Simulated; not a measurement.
# Simulated STM of Cl-GeGe-Cl chair, 3 layers, AA, part 2 of 2

Wanted: filled- and empty-state images of Cl-GeGe-Cl chair, 3 layers, AA.

Plane-wave DFT, r2SCAN-D4, built-in PAW (the session's first sound run).

So far. Step 2 (Relaxing the slab): The lattice constant a goes from 3.960 to 4.091 Å.

### 3. Band densities for the images (continued)

States from 0 to 2.5 eV. Table of planar mean of the window's density by height over the top atom:

```
height over the top atom (Å)  planar mean of the window's density (e/Å³)
                        1.50                                     0.00105
                        1.75                                      6.4e-4
                        2.00                                      3.9e-4
                        2.25                                      2.3e-4
                        2.50                                      1.4e-4
                        2.75                                      8.5e-5
                        3.00                                      5.1e-5
                        3.25                                      3.1e-5
                        3.50                                      1.8e-5
                        3.75                                      1.1e-5
                        4.00                                      6.6e-6
                        4.25                                      3.9e-6
                        4.50                                      2.4e-6
                        4.75                                      1.4e-6
                        5.00                                      8.5e-7
                        5.25                                      5.1e-7
                        5.50                                      3.0e-7
                        5.75                                      1.8e-7
                        6.00                                      1.1e-7
                        6.25                                      6.6e-8
                        6.50                                      4.0e-8
                        6.75                                      2.4e-8
```

Projected DOS per atom over height of the atomic layer and energy from the Fermi level. Layers: Cl Ge Ge Cl Cl Ge Ge Cl Cl Ge Ge Cl from below.

Ten even steps from '0' (0.00 states/eV) to '9' (3.20 states/eV), each cell a mean:
```
011002200110
011001100110
011001100110
011001100110
011001100110
011001100110
000000000000
000000000000
000000000000
000000000000
000000000000
000000000000
011001100110
111111111111
100110011001
100110011001
800880088008
900980089009
311331133113
211221122112
422432234224
322332233223
```
Columns: height of the atomic layer (Å) from 8.5 to 29.1 (not evenly spaced); rows upwards: energy from the Fermi level (eV) from -4.97 to 3.92.

Band density in the ca plane at fractional y = 0.333, with atoms of Cl and Ge within 0.2 Å of it.

Ten steps, logarithmic in the rise over the least value, from '0' (0.00 × 1e-2 Å⁻³) to '9' (2.08 × 1e-2 Å⁻³), each cell a mean:
```
00000000000000012467632689997521233212467641
00000000000000013689852689997520011112589962
00000000000000002589851479876310000001479861
00000000000000001356530169754310000000246540
00000000000000003689851578876420000002589961
00000000000000013689852689997520111112579861
00000000000000002466532689997521333212356641
00000000000000001233212578987522454321233311
00000000000000000000002467887413565421000001
00000000000000000011002467887512565421011101
00000000000000001234312578987522454321234321
```
Columns run along c (16.0 Å, from fractional 0.04 to 0.47 of the cell), rows up along a (4.1 Å). Atoms in or near the plane, at fractional coordinates: Cl at (0.23, 0.67), Ge at (0.28, 0.67), Cl at (0.43, 0.67).

Band density in the ca plane at fractional y = 0.333, with atoms of Cl and Ge within 0.2 Å of it.

Ten steps, logarithmic in the rise over the least value, from '0' (0.000 Å⁻³) to '9' (0.068 Å⁻³), each cell a mean:
```
00000000000000012467642579987511233212467751
00000000000000013689862578986410111112589972
00000000000000002589851368765310000001479962
00000000000000001356530159754210000000246541
00000000000000003689861468775310000002589972
00000000000000013689852589986420121112579962
00000000000000012467632579987511343212356641
00000000000000001233311468887412455321233321
00000000000000000011001357876413565421011101
00000000000000000111101457876413565421111101
00000000000000001234311468887412454321234321
```
Columns run along c (16.0 Å, from fractional 0.04 to 0.47 of the cell), rows up along a (4.1 Å). Atoms in or near the plane, at fractional coordinates: Cl at (0.23, 0.67), Ge at (0.28, 0.67), Cl at (0.43, 0.67).

Band density in the ca plane at fractional y = 0.333, with atoms of Cl and Ge within 0.2 Å of it.

Ten steps, logarithmic in the rise over the least value, from '0' (0.00 Å⁻³) to '9' (0.18 Å⁻³), each cell a mean:
```
00000000000000012567641468876411333212467752
00000000000000013689962468876310111112589973
00000000000000013589862257665310000002579974
00000000000000002456642147665310000001356653
00000000000000013689962357765310000002589974
00000000000000013689862478876310122112579973
00000000000000012467641468876411343212456652
00000000000000001234311357776313555321234321
00000000000000000111101356775313565421111100
00000000000000000122101356775313565421112110
00000000000000001244321367776313454321234421
```
Columns run along c (16.0 Å, from fractional 0.04 to 0.47 of the cell), rows up along a (4.1 Å). Atoms in or near the plane, at fractional coordinates: Cl at (0.23, 0.67), Ge at (0.28, 0.67), Cl at (0.43, 0.67).

Over the biases and setpoints the corrugation runs from 0.20 to 0.66 Å.

### 4. A changed input

A run with a changed input: it repeats the earlier run that gave the images with kpoints.mp_grid.grid from [18, 18, 1] to [5, 5, 1]; its output block differs too.

Input file input.yaml:

```yaml
crystal:
  lattice:
    - [4.0912617012, 0.0, 0.0]
    - [-2.0456308506, 3.5431365667, 0.0]
    - [0.0, 0.0, 37.6485712741]
  atoms:
    - { symbol: Cl, position: [0.6666666667, 0.3333333333, 0.2257721797] }
    - { symbol: Ge, position: [0.6666666667, 0.3333333333, 0.2831296069] }
    - { symbol: Ge, position: [0.3333333333, 0.6666666667, 0.3014926074] }
    - { symbol: Cl, position: [0.3333333333, 0.6666666667, 0.3588619956] }
    - { symbol: Cl, position: [0.6666666667, 0.3333333333, 0.4334577943] }
    - { symbol: Ge, position: [0.6666666667, 0.3333333333, 0.490827362] }
    - { symbol: Ge, position: [0.3333333333, 0.6666666667, 0.509172638] }
    - { symbol: Cl, position: [0.3333333333, 0.6666666667, 0.5665422057] }
    - { symbol: Cl, position: [0.6666666667, 0.3333333333, 0.6411380044] }
    - { symbol: Ge, position: [0.6666666667, 0.3333333333, 0.6985073926] }
    - { symbol: Ge, position: [0.3333333333, 0.6666666667, 0.7168703931] }
    - { symbol: Cl, position: [0.3333333333, 0.6666666667, 0.7742278203] }
kpoints:
  mp_grid: { grid: [5, 5, 1] }
hamiltonian:
  xc: r2scan
  dispersion: d4
scf:
  occupations: { method: fermi_dirac, width: 0.05 }
  convergence: { dr2_threshold: 1.0e-09 }
  n_extra_bands: 20
efield:
  axis: 3
  dipole_correction: true
  ramp_position: 0.97
  ramp_width: 0.06
output:
  band_densities: [{ e_range: [-1.5, 0] }, { e_range: [0, 1.5] }]
  write_potential: true
  write_density: true
  volumetric_format: npy
```

Launch:

```bash
$ dft run input.yaml --threads 4 --pin off --max-ram 12288MiB --backend cpu --events-out ev --progress --plain --runs-dir out
```

It took 23 s on 4 threads of Arm Neoverse V2, shared host; peak memory 2.1 GiB.

```
                                      quantity  this run  earlier run  difference
                decay constant at -1.5 V (Å⁻¹)     2.097        1.527        0.57
                decay constant at +1.5 V (Å⁻¹)     1.317        1.316      5.0e-4
corrugation at +1.5 V, setpoint from 3.5 Å (Å)    0.5176       0.5065       0.011
```

What moves beyond 0.01 in its unit (for the dipole 0.5 % and 5e-5 e·Å, for corrugations under 0.1 Å a tenth of their size): decay constant at -1.5 V (+0.57 Å⁻¹) and corrugation at +1.5 V, setpoint from 3.5 Å (+0.0111 Å).

The change shows in the results, which are not taken further.

### 5. The same run with other settings

Another changed input: it repeats the earlier run that gave the images with efield.dipole_correction from true to false, efield.amplitude to 0.1 and efield.ramp_width from 0.06 to 0.15; its output block differs too.

input.yaml: that of step 4 with these lines changed.

```diff
@@ -19,3 +19,3 @@
 kpoints:
-  mp_grid: { grid: [5, 5, 1] }
+  mp_grid: { grid: [18, 18, 1] }
 hamiltonian:
@@ -29,5 +29,6 @@
   axis: 3
-  dipole_correction: true
+  dipole_correction: false
   ramp_position: 0.97
-  ramp_width: 0.06
+  ramp_width: 0.15
+  amplitude: 0.1
 output:
```

Run time: 2.6 min. Hardware: 4 threads; peak memory 3.5 GiB.

```
                                      quantity  this run  earlier run  difference
                 dipole along the normal (e·Å)    0.2793      3.93e-6        0.28
                decay constant at -1.5 V (Å⁻¹)     1.618        1.527       0.091
corrugation at -1.5 V, setpoint from 3.5 Å (Å)    0.3101       0.3143     -0.0042
                decay constant at +1.5 V (Å⁻¹)     1.310        1.316     -0.0061
corrugation at +1.5 V, setpoint from 3.5 Å (Å)    0.6437       0.5065        0.14
```

The applied field differs between the two, so the dipoles differ in any case.

With the dipole correction off, the periodic images add a field of their own to the typed one.

Besides the dipole, what moves beyond 0.01 in its unit (for the dipole 0.5 % and 5e-5 e·Å, for corrugations under 0.1 Å a tenth of their size): corrugation at +1.5 V, setpoint from 3.5 Å (+0.137 Å) and decay constant at -1.5 V (+0.0911 Å⁻¹).

With the ramp this near the atoms the program warns of density in it; these numbers are not the system's.

### 6. Outcome

| Quantity | Value |
| --- | --- |
| filled states, sample bias -1 V, setpoint the mean density at 3.5 Å | corrugation 0.32 Å, highest 1.1 Å off the nearest upper atom (Cl) |
| filled states, sample bias -1.5 V, setpoint the mean density at 3.5 Å | corrugation 0.31 Å, highest 1.2 Å off the nearest upper atom (Cl) |
| filled states, sample bias -2.5 V, setpoint the mean density at 3.5 Å | corrugation 0.20 Å, highest 1.4 Å off the nearest upper atom (Cl) |
| empty states, sample bias +1 V, setpoint the mean density at 3.5 Å | corrugation 0.66 Å, highest over Cl |
| empty states, sample bias +1.5 V, setpoint the mean density at 3.5 Å | corrugation 0.51 Å, highest over Cl |
| empty states, sample bias +2.5 V, setpoint the mean density at 3.5 Å | corrugation 0.28 Å, highest over Cl |

The bright spots lie over a point to the side of Cl or, by bias and height, over a site between the upper atoms in the filled states and over Cl in the empty states, with corrugations from 0.20 to 0.66 Å. Between 3 and 5 Å the density falls as exp(−2κz) with κ from 1.03 to 1.56 Å⁻¹, so the current drops by a factor of 7.8 to 23 per ångström. Biases count from the Fermi level of the run, which lies in the gap, so windows that don't reach a band edge give no image. The Tersoff-Hamann model takes an s-wave tip and leaves out forces between tip and sample. Spin-orbit coupling is left out.

[Logs are printed without paths, hosts, clocks, repeated set-up lines and the standing remarks that a program may print on its own settings, such as how far it seeks lower states.]

[Hosts, paths, dates, database ids (printed as entryN), source tags and the programs' standing remarks are cut or masked in the printed files.]
